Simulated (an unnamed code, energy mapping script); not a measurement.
# Spin model of KCrBr3 in a distorted perovskite structure from collinear orders (octahedra turned by 18°)

How strongly do the moments of KCrBr3 in a distorted perovskite structure couple under PBEsol+U (3.32 eV)? The plan is to run several orders and fit a Heisenberg model.

Calculated with the unnamed code; PBEsol with U = 3.32 eV on Cr d, ortho-atomic projectors; plane waves, U on orthogonalised atomic orbitals unless named otherwise, collinear spin, no spin–orbit coupling.

### Step 1. Starting point

Symmetry: P4/mbm, No. 127, tetragonal system. Conventional cell: a = 7.030 Å, b = 7.030 Å, c = 5.227 Å, α = 90.00°, β = 90.00°, γ = 90.00°. Nearest to K lie 8 Br at 3.11 to 3.52 Å. Nearest to Cr lie 6 Br at 2.61 Å. Nearest to Br lie 2 Cr at 2.61 Å and 4 K at 3.52 Å. Nearest to Br lie 2 Cr at 2.61 Å and 2 K at 3.11 Å. perovskite prototype, lattice guessed from radii. Farther neighbours and most contacts between anions are not listed.

This cell was built for the study (perovskite prototype, lattice guessed from radii), not taken from an experiment; the compound need not form in this structure.

The parent cell was relaxed beforehand in the unnamed code under PBEsol with U = 3.15 eV on Cr d, ortho-atomic projectors, from parallel moments.

This cell differs from the relaxed one by: octahedra turned by 18°. The bonds from the magnetic cation to the anions keep their length, so the cell shrinks in the plane.

The U corrects the self-interaction that lets semilocal functionals spread d and f electrons too far. Its value here is typed, not computed.

### Step 2. A run to fix the orbital filling

A corrected shell can settle in several orbital fillings. One parallel run, with an occupation width a fifth wider than the orders use, therefore is to supply the occupation matrices. All orders start from them.

input.yaml reads:

```yaml
crystal:
  lattice:
    - [4.9712563148, 4.9712563148, 0.0]
    - [-4.9712563148, 4.9712563148, 0.0]
    - [0.0, 0.0, 5.227088222]
  atoms:
    - { symbol: K, position: [0.0, 0.5, 0.5] }
    - { symbol: K, position: [0.5, 0.0, 0.5] }
    - { symbol: Cr, position: [0.0, 0.0, 0.0], spin: 3.0 }
    - { symbol: Cr, position: [0.5, 0.5, 0.0], spin: 3.0 }
    - { symbol: Br, position: [0.0, 0.0, 0.5] }
    - { symbol: Br, position: [0.5, 0.5, 0.5] }
    - { symbol: Br, position: [0.331229924, 0.168770076, 0.0] }
    - { symbol: Br, position: [0.668770076, 0.831229924, 0.0] }
    - { symbol: Br, position: [0.168770076, 0.668770076, 0.0] }
    - { symbol: Br, position: [0.831229924, 0.331229924, 0.0] }
magnetization:
  spin_polarized: true
kpoints:
  mp_grid: { grid: [5, 5, 7] }
hamiltonian:
  xc: pbesol
  hubbard:
    sites: [{ species: Cr, l: d, u_eff: 3.32 }]
    projectors: ortho-atomic
scf:
  occupations: { method: fermi_dirac, width: 0.06 }
output:
  eigenvalues: true
```

Run with:

```console
$ dft run input.yaml --threads 4 --pin off --max-ram 8192MiB --backend cpu --events-out ev --progress --plain --runs-dir out
```

Numbers of over 12 decimals in the logs are rounded to 6 here.

Log:

```text
Engine: dft, aarch64-unknown-linux-gnu
Pseudopotentials: kind: paw
Pseudopotential: K, paw, valence charge 9, recommended cutoff 420 eV (normal), K.paw
Pseudopotential: Cr, paw, valence charge 14, recommended cutoff 420 eV (normal), Cr.paw
Pseudopotential: Br, paw, valence charge 7, recommended cutoff 420 eV (normal), Br.paw
Functional definition: PBEsol
  exchange = pbesol_x
  correlation = pbesol_c
Crystal: 10 atoms, lattice volume = 258.358 Å³
Basis set: ecut = 420 eV, 5061 PW (Γ)
Bands: 57, of which v1, the nominal top of the filled ones, is band 44 counted from 1 (43 counted from 0)
Symmetry: 16 space group operations
Space group: P4/mbm (ITA 127), of the structure as read, at distance tolerance 6.4e-5 Å
Magnetic group: BNS 127.387 (UNI 1047), of the structure as read, at distance tolerance 6.4e-5 Å
k-points: 24 of 175
Non-local potential: K, projectors of the file, l = 0: 3, l = 1: 2, l = 2: 2
Non-local potential: Cr, projectors of the file, l = 0: 3, l = 1: 2, l = 2: 3, l = 3: 1
Non-local potential: Br, projectors of the file, l = 0: 2, l = 1: 2, l = 2: 2
PAW form: soft (Blöchl's): semilocal exchange-correlation on the pseudo side does not see the compensation charge
PAW frozen core: K, regenerated for the run's functional, and the local potential with it (the file was generated under x = pbe(κ = 0.804, μ = 0.219515), c = pbe(β = 0.066725))
PAW frozen core: Cr, regenerated for the run's functional, and the local potential with it (the file was generated under x = pbe(κ = 0.804, μ = 0.219515), c = pbe(β = 0.066725))
PAW frozen core: Br, regenerated for the run's functional, and the local potential with it (the file was generated under x = pbe(κ = 0.804, μ = 0.219515), c = pbe(β = 0.066725))
PAW one-centre angular grid: K, 110 points (default); XC on 64 Gauss nodes
PAW one-centre angular grid: Cr, 590 points (default); XC on 64 Gauss nodes
PAW one-centre angular grid: Br, 110 points (default); XC on 64 Gauss nodes
Initial density: superposition of atomic densities (chi_scale 0.1, normalization cell, long waves kept (reshape's long-wave potential 0.00 eV rms))
Starting moments: Σ|m| = 6 μB on 2 of 10 sites
Initial wavefunctions: pseudopotential atomic-orbital guess
Functional: x = pbesol(κ = 0.804, μ = 0.123457), c = pbesol(β = 0.046)
SCF iter   1: F=—  HF=-26157.459059 eV  |F-HF|=—  |Δ(HF+E_count)|=         —  Δρ=4.66e-2 (↑4.66e-2 ↓2.12e-2)  dr2=8.15e0  dr2_m=1.73e0  M=8.000 μB ∫|m|=8.754 μB  β_m=1.00  ethr=3.10e-3  ⟨swp⟩=10.1  Hψ=13159  notcnv=0  defer=13
preconditioner: auto → Kerker (q_TF=auto, 2.280 Å⁻¹)  [metal: Δε(μ)=0.019 eV  Ē_g=10.725 eV  σ=0.060 eV  W_gap=0.08  n_scr=46 (ndim 8)  ℏωp=19.1 eV  f_vac=0.000  D(μ)=1.92/eV (n_scr^D=4)]
[...]
Symmetry: 8 space group operations
k-points: 28 of 175
[...]
Starting moments: Σ|m| = 6 μB on 2 of 10 sites; this step starts from the density that it was given
[...]
spin=Collinear: Kerker preconditioning applied to the charge; magnetization (m = ρ↑ − ρ↓) channel mixes plain (no charge-response kernel on spin).
[...]
an SCF along what the orbitals of the run's state read of its open shells (or to have them read: on a GPU, or by another smearing), with 8 of the crystal's symmetry operations given up (28 k-points in place of 24), reached no lower state that the run goes on to. This is no proof of a minimum
k-points: 36 of 175
[...]
spin=Collinear: Kerker preconditioning applied to the charge; magnetization (m = ρ↑ − ρ↓) channel mixes plain (no charge-response kernel on spin).
[...]
an SCF along what the orbitals of the run's state read of its open shells (or to have them read: on a GPU, or by another smearing), with 8 of the crystal's symmetry operations given up (36 k-points in place of 24), reached no lower state that the run goes on to. This is no proof of a minimum
SCF converged after 16 iterations
Magnetization: 8.0000 μB (48.0000 up, 40.0000 down)
Absolute magnetization: 8.8962 μB (∫|ρ↑−ρ↓|, with the PAW one-centre terms)
Spin contamination: 0.2652 ħ² per cell (⟨S²⟩ above its minimum at these occupations)
Per-site moments (μB) at R_I (Å): [(0.00269664, 1.281162), (0.00269664, 1.281162), (3.705494, 1.078087), (3.705494, 1.078087), (-0.044239, 1.078087), (-0.044239, 1.078087), (-0.063556, 1.078087), (-0.063556, 1.078087), (-0.063556, 1.078087), (-0.063556, 1.078087)]
Free energy (F): -26156.642504 eV
Harris-Foulkes:  -26156.642504 eV  (|F-HF|=2.40e-8)
Internal energy: -26156.623749 eV  (E = F + TS)
E sigma→0 (E₀):  -26156.633126 eV
Entropy (-TS):   -0.018755 eV (-1.875 meV/atom)
Fermi energy:    5.875052 eV
--- Per-component energies (eV) ---
  E_band       = -860.973069
  E_kinetic    = 1999.663141
  E_local      = -6873.617510  (includes V_loc(G=0)·N_el)
  E_nonlocal   = 627.664396
  E_hartree    = 2661.613429
  E_xc         = -2112.891529
  E_vxc        = -1304.780068  (∫ρ·V_xc dr)
  E_hubbard    = 2.450572  (on-site DFT+U / exact-exchange correction)
  E_vhub       = -10.913200  (the Hubbard potential's part of the band-sum identity)
  E_paw        = -17086.687544  (= ΣΔE_a)
  E_vpaw       = -622.210047  (= ΣTr[D̂ρ^β])
  E_aug_tail   = 0.000702  (compensation charges beyond the density's cutoff)
  E_ewald      = -5375.908797
  E_core_change = 1.089391  (= ΣΔE_core)
  E_smearing   = -0.018755  (= −TS)
  E_closure    = -0.000000  (closes the sum)
  Σ components = -26156.642504   (vs F -26156.642504, Δ=0.00e0)
--- Band table (eV; the first three rows and the last of 48) ---
  k-point 0 ↑: bands = [... 40 lower, 3.7310, 3.7908, 4.2428, 4.2428, 4.3270, 4.3270, 4.6111, 4.7584, ... 9 higher]
  k-point 1 ↑: bands = [... 40 lower, 3.7849, 3.7849, 4.2417, 4.2417, 4.3342, 4.3342, 4.9553, 5.0844, ... 9 higher]
  k-point 2 ↑: bands = [... 40 lower, 4.0937, 4.0937, 4.2537, 4.2537, 4.3411, 4.3411, 4.9648, 5.6202, ... 9 higher]
  k-point 23 ↓: bands = [... 40 lower, 9.3350, 9.4382, 10.0140, 10.0214, 10.0555, 10.0924, 10.1564, 10.2310, ... 9 higher]
Occupation matrices written to <dir>
```

Wall time 2.3 min (4 threads of Arm Neoverse V1, shared host); peak memory 2.6 GiB; 9 min of CPU time.

The column dr2 measures how far the density is from self-consistency, as an energy; F and HF (Harris–Foulkes) agree once it is small.

Read from the output:

```
final state                       : ferromagnetic
electrons in the corrected shells : 4.763, 4.763 e
largest moment                    : 3.705 μB
```

### Step 3. Run 1 (parallel; cell A, 10 atoms)

Each cell gets its own parallel run on the same mesh, so that most of the mesh error cancels in the differences.

This run holds the same structure in another cell (a 7.030 → 5.227 Å, c 5.227 → 7.030 Å).

input.yaml reads:

```yaml
crystal:
  lattice:
    - [0.0, 0.0, 5.227088222]
    - [4.9712563148, 4.9712563148, 0.0]
    - [-4.9712563148, 4.9712563148, 0.0]
  atoms:
    - { symbol: K, position: [0.5, 0.0, 0.5] }
    - { symbol: K, position: [0.5, 0.5, 0.0] }
    - { symbol: Cr, position: [0.0, 0.0, 0.0], spin: 3.0 }
    - { symbol: Cr, position: [0.0, 0.5, 0.5], spin: 3.0 }
    - { symbol: Br, position: [0.5, 0.0, 0.0] }
    - { symbol: Br, position: [0.5, 0.5, 0.5] }
    - { symbol: Br, position: [0.0, 0.331229924, 0.168770076] }
    - { symbol: Br, position: [0.0, 0.668770076, 0.831229924] }
    - { symbol: Br, position: [0.0, 0.168770076, 0.668770076] }
    - { symbol: Br, position: [0.0, 0.831229924, 0.331229924] }
magnetization:
  spin_polarized: true
kpoints:
  mp_grid: { grid: [7, 5, 5] }
hamiltonian:
  xc: pbesol
  hubbard:
    sites:
      - { species: Cr, l: d, u_eff: 3.32 }
      - { site: 2, l: d, u_eff: 3.32, starting_ns: [{ spin: up, occupation_matrix: cr3_major }, { spin: down, occupation_matrix: cr3_minor }] }
      - { site: 3, l: d, u_eff: 3.32, starting_ns: [{ spin: up, occupation_matrix: cr4_major }, { spin: down, occupation_matrix: cr4_minor }] }
    projectors: ortho-atomic
    occupation_matrices:
      cr3_major:
        matrix:
          - [0.726, 0.0, 0.0, 0.0, 0.0]
          - [0.0, 0.994, 0.0, 0.0, 0.0]
          - [0.0, 0.0, 0.994, 0.0, 0.0]
          - [0.0, 0.0, 0.0, 0.817, 0.135]
          - [0.0, 0.0, 0.0, 0.135, 0.886]
      cr3_minor:
        matrix:
          - [0.115, 0.0, 0.0, 0.0, 0.0]
          - [0.0, 0.037, 0.0, 0.0, 0.0]
          - [0.0, 0.0, 0.037, 0.0, 0.0]
          - [0.0, 0.0, 0.0, 0.097, -0.037]
          - [0.0, 0.0, 0.0, -0.037, 0.06]
      cr4_major:
        matrix:
          - [0.726, 0.0, 0.0, 0.0, 0.0]
          - [0.0, 0.994, 0.0, 0.0, 0.0]
          - [0.0, 0.0, 0.994, 0.0, 0.0]
          - [0.0, 0.0, 0.0, 0.817, -0.135]
          - [0.0, 0.0, 0.0, -0.135, 0.886]
      cr4_minor:
        matrix:
          - [0.115, 0.0, 0.0, 0.0, 0.0]
          - [0.0, 0.037, 0.0, 0.0, 0.0]
          - [0.0, 0.0, 0.037, 0.0, 0.0]
          - [0.0, 0.0, 0.0, 0.097, 0.037]
          - [0.0, 0.0, 0.0, 0.037, 0.06]
scf:
  occupations: { method: fermi_dirac, width: 0.05 }
output:
  eigenvalues: true
```

Log:

```text
[...]
Crystal: 10 atoms, lattice volume = 258.358 Å³
Basis set: ecut = 420 eV, 5061 PW (Γ)
Bands: 57, of which v1, the nominal top of the filled ones, is band 44 counted from 1 (43 counted from 0)
[... 1 set-up line left out ...]
[...]
k-points: 24 of 175
[...]
Starting moments: Σ|m| = 6 μB on 2 of 10 sites
[...]
SCF iter   1: F=—  HF=-26157.973537 eV  |F-HF|=—  |Δ(HF+E_count)|=         —  Δρ=4.48e-2 (↑4.48e-2 ↓2.19e-2)  dr2=7.19e0  dr2_m=1.73e0  M=8.000 μB ∫|m|=8.763 μB  β_m=1.00  ethr=3.10e-3  ⟨swp⟩=10.2  Hψ=13144  notcnv=0  defer=10
[...]
SCF iter   7: F=—  HF=-26156.622090 eV  |F-HF|=—  |Δ(HF+E_count)|=   2.31e-2  Δρ=4.27e-4 (↑4.27e-4 ↓3.47e-4)  dr2=2.07e-3  dr2_m=3.07e-5  M=8.000 μB ∫|m|=8.900 μB  β_m=0.30  ethr=1.12e-5  ⟨swp⟩=2.1  Hψ=4650  notcnv=0  defer=204
[...]
spin-set hold released at iteration 7 (site moments contracting): the magnetisation degrees of freedom join the quasi-Newton model from the next iteration; the mixer history was flushed
SCF iter   8: F=—  HF=-26156.630619 eV  |F-HF|=—  |Δ(HF+E_count)|=   8.53e-3  Δρ=2.90e-4 (↑2.90e-4 ↓2.79e-4)  dr2=1.44e-3  dr2_m=4.53e-6  M=8.000 μB ∫|m|=8.904 μB  β_m=0.65  ethr=2.35e-6  ⟨swp⟩=1.5  Hψ=2996  notcnv=0  defer=204
[...]
SCF iter  14: F=-26156.639688 eV  HF=-26156.639688 eV  |F-HF|=9.33e-9  |Δ(HF+E_count)|=   1.11e-7  Δρ=2.96e-6 (↑2.96e-6 ↓1.55e-6)  dr2=5.63e-8  dr2_m=2.07e-9  M=8.000 μB ∫|m|=8.908 μB  ethr=1.14e-10  ⟨swp⟩=13.5  Hψ=10303  notcnv=0
SCF 1 converged in 14 iterations: F = -26156.639688 eV  dr2 = 5.63e-8
[...]
SCF converged after 14 iterations
Magnetization: 8.0000 μB (48.0000 up, 40.0000 down)
Absolute magnetization: 8.8966 μB (∫|ρ↑−ρ↓|, with the PAW one-centre terms)
[...]
Per-site moments (μB) at R_I (Å): [(0.00269989, 1.281162), (0.00269989, 1.281162), (3.705531, 1.078087), (3.705531, 1.078087), (-0.044384, 1.078087), (-0.044384, 1.078087), (-0.063523, 1.078087), (-0.063523, 1.078087), (-0.063523, 1.078087), (-0.063523, 1.078087)]
Free energy (F): -26156.639688 eV
[...]
Internal energy: -26156.627119 eV  (E = F + TS)
E sigma→0 (E₀):  -26156.633403 eV
Entropy (-TS):   -0.012569 eV (-1.257 meV/atom)
Fermi energy:    5.877136 eV
[...]
--- Specified on-site occupations, and those of the state reported ---
  electrons in the specified blocks: 9.5260 specified, 9.5268 found
  site 3 (l=d) ↑: largest change of an orbital's occupation 0.0012; electrons 4.4170 specified, 4.4178 found; spectral distance 0.0017
[...]
site 3 (l=d) ↓: largest change of an orbital's occupation 0.0003; electrons 0.3460 specified, 0.3457 found; spectral distance 0.0003
[...]
--- Band table (eV; the first three rows and the last of 48) ---
  k-point 0 ↑: bands = [... 40 lower, 3.7322, 3.7905, 4.2428, 4.2428, 4.3273, 4.3273, 4.6133, 4.7605, ... 9 higher]
  k-point 1 ↑: bands = [... 40 lower, 3.6646, 3.8546, 4.1099, 4.1934, 4.2124, 4.3953, 4.7017, 4.7530, ... 9 higher]
  k-point 2 ↑: bands = [... 40 lower, 3.8185, 3.9881, 4.0512, 4.1244, 4.2387, 4.3991, 4.7358, 4.7397, ... 9 higher]
  k-point 23 ↓: bands = [... 40 lower, 9.3353, 9.4385, 10.0138, 10.0212, 10.0572, 10.0942, 10.1563, 10.2309, ... 9 higher]
Occupation matrices written to <dir>
```

Wall time 16 s (4 threads); peak memory 1.1 GiB; 62 s of CPU time.

Spin moment in the sphere by atom:

```csv
atom,spin moment in the sphere (μB)
K1,0.00
K2,0.00
Cr3,3.71
Cr4,3.71
Br5,-0.04
Br6,-0.04
Br7,-0.06
Br8,-0.06
Br9,-0.06
Br10,-0.06
```

The run ends ferromagnetic.

### Step 4. Compensated +− start in cell A (10 atoms)

This order reverses 4 of the 4 neighbours at 4.97 Å, counted for an average magnetic atom.

Edit input.yaml of step 3 so:

```diff
@@ -9,3 +9,3 @@
     - { symbol: Cr, position: [0.0, 0.0, 0.0], spin: 3.0 }
-    - { symbol: Cr, position: [0.0, 0.5, 0.5], spin: 3.0 }
+    - { symbol: Cr, position: [0.0, 0.5, 0.5], spin: -3.0 }
     - { symbol: Br, position: [0.5, 0.0, 0.0] }
@@ -26,3 +26,3 @@
       - { site: 2, l: d, u_eff: 3.32, starting_ns: [{ spin: up, occupation_matrix: cr3_major }, { spin: down, occupation_matrix: cr3_minor }] }
-      - { site: 3, l: d, u_eff: 3.32, starting_ns: [{ spin: up, occupation_matrix: cr4_major }, { spin: down, occupation_matrix: cr4_minor }] }
+      - { site: 3, l: d, u_eff: 3.32, starting_ns: [{ spin: up, occupation_matrix: cr4_minor }, { spin: down, occupation_matrix: cr4_major }] }
     projectors: ortho-atomic
```

Log:

```text
[...]
Crystal: 10 atoms, lattice volume = 258.358 Å³
Basis set: ecut = 420 eV, 5061 PW (Γ)
Bands: 57, of which v1, the nominal top of the filled ones, is band 44 counted from 1 (43 counted from 0)
[... 1 set-up line left out ...]
[...]
k-points: 28 of 175
[...]
Starting moments: Σ|m| = 6 μB on 2 of 10 sites
Starting magnetic order: altermagnet, g-wave, planar spin-momentum locking; spin-degenerate planes through Γ normal to [0 0 1], [0 1 -1], [0 1 0], [0 1 1] of the run's lattice
[...]
SCF iter   1: F=—  HF=-26157.597097 eV  |F-HF|=—  |Δ(HF+E_count)|=         —  Δρ=3.49e-2 (↑3.49e-2 ↓3.49e-2)  dr2=7.40e0  dr2_m=1.64e0  M=-0.000 μB ∫|m|=8.582 μB  β_m=1.00  ethr=3.10e-3  ⟨swp⟩=7.9  Hψ=14157  notcnv=0  defer=161
[...]
SCF iter  26: F=-26156.285299 eV  HF=-26156.285299 eV  |F-HF|=4.95e-9  |Δ(HF+E_count)|=   1.05e-8  Δρ=1.22e-6 (↑8.50e-7 ↓1.22e-6)  dr2=7.97e-9  dr2_m=1.21e-9  M=0.457 μB ∫|m|=8.523 μB  ethr=1.14e-10  ⟨swp⟩=14.1  Hψ=12772  notcnv=0
SCF 1 converged in 26 iterations: F = -26156.285299 eV  dr2 = 7.97e-9
[...]
SCF converged after 26 iterations
Magnetization: 0.4573 μB (44.2286 up, 43.7714 down)
Absolute magnetization: 8.5141 μB (∫|ρ↑−ρ↓|, with the PAW one-centre terms)
[...]
Per-site moments (μB) at R_I (Å): [(0.000150586, 1.281162), (0.000150586, 1.281162), (3.776199, 1.078087), (-3.473986, 1.078087), (-0.040684, 1.078087), (0.00685869, 1.078087), (0.018901, 1.078087), (0.018901, 1.078087), (0.018901, 1.078087), (0.018901, 1.078087)]
Free energy (F): -26156.285299 eV
[...]
Internal energy: -26156.260070 eV  (E = F + TS)
E sigma→0 (E₀):  -26156.272685 eV
Entropy (-TS):   -0.025229 eV (-2.523 meV/atom)
Fermi energy:    5.944680 eV
[...]
--- Specified on-site occupations, and those of the state reported ---
  electrons in the specified blocks: 9.5260 specified, 9.4634 found
[...]
--- Band table (eV; the first three rows and the last of 56) ---
  k-point 0 ↑: bands = [... 40 lower, 3.9612, 4.2875, 4.2875, 5.2065, 5.6298, 8.7036, 8.7849, 8.9856, ... 9 higher]
  k-point 1 ↑: bands = [... 40 lower, 4.0720, 4.0964, 4.3911, 5.2220, 5.7436, 8.7477, 8.9865, 9.0082, ... 9 higher]
  k-point 2 ↑: bands = [... 40 lower, 4.0779, 4.1796, 4.5040, 5.2301, 5.8736, 8.6079, 8.9394, 8.9881, ... 9 higher]
  k-point 27 ↓: bands = [... 40 lower, 4.0275, 4.0719, 4.0780, 5.9384, 6.3205, 9.9807, 10.3597, 10.4126, ... 9 higher]
Occupation matrices written to <dir>
```

Run time: 31 s. Hardware: 4 threads; peak memory 1.2 GiB; 2 min of CPU time.

Spin moment in the sphere by atom:

```csv
atom,spin moment in the sphere (μB)
K1,0.00
K2,0.00
Cr3,3.78
Cr4,-3.47
Br5,-0.04
Br6,0.01
Br7,0.02
Br8,0.02
Br9,0.02
Br10,0.02
```

The run ends ferrimagnetic, 180.36 meV a magnetic atom above the parallel order of its cell, a difference that unlike orbital or electronic states can set, not exchange alone (energies taken at zero occupation width, not the printed F).

### Step 5. Mapping onto a Heisenberg model

Each energy difference is a sum of couplings weighted by the pairs that the order reverses. A few near shells are fitted to the differences by least squares. Energies are those extrapolated to zero occupation width, not the free energies F.

The orders side by side; each is measured from the parallel order in the same cell and on the same mesh:

```csv
order,atoms,energy (meV a magnetic atom),moments (μB),moments kept as typed,opposed neighbours at 4.97 Å
parallel,10,0.00,3.71,yes,0
compensated +−,10,180.36,3.47 to 3.78,yes,4
```

The Heisenberg fit (each pair counts twice, positive J is ferromagnetic):

```csv
pair,distance (Å),neighbours,J (meV)
Cr–Cr,4.97,4,22.5
```

### Step 6. What came out

* couplings: not to be trusted

In words: Between the runs the occupations of the corrected shell change by more than 0.2 electrons in one orbital, or the parallel runs differ in their moments. Whether a run was caught in another orbital state or the shell answers to the reversal itself, the energy differences hold more than the exchange of fixed moments, so a Heisenberg reading is in doubt. The cell was built from a prototype and relaxed before the change was imposed without further relaxation; a distortion that needs a larger cell, or another structure that the compound may prefer, is not captured.

[Logs and program files are shortened in this print: banners, set-up blocks, solver, clock and traceback lines can be left out without a mark of their own.]

[Logs are printed without paths, hosts, clocks, repeated set-up lines and the standing remarks that a program may print on its own settings, such as how far it seeks lower states.]

[Hosts, paths, dates, database ids (printed as entryN), source tags and the programs' standing remarks are cut or masked in the printed files.]

[Where a cell is said to come from a database of computed structures, the database is the Materials Project.]
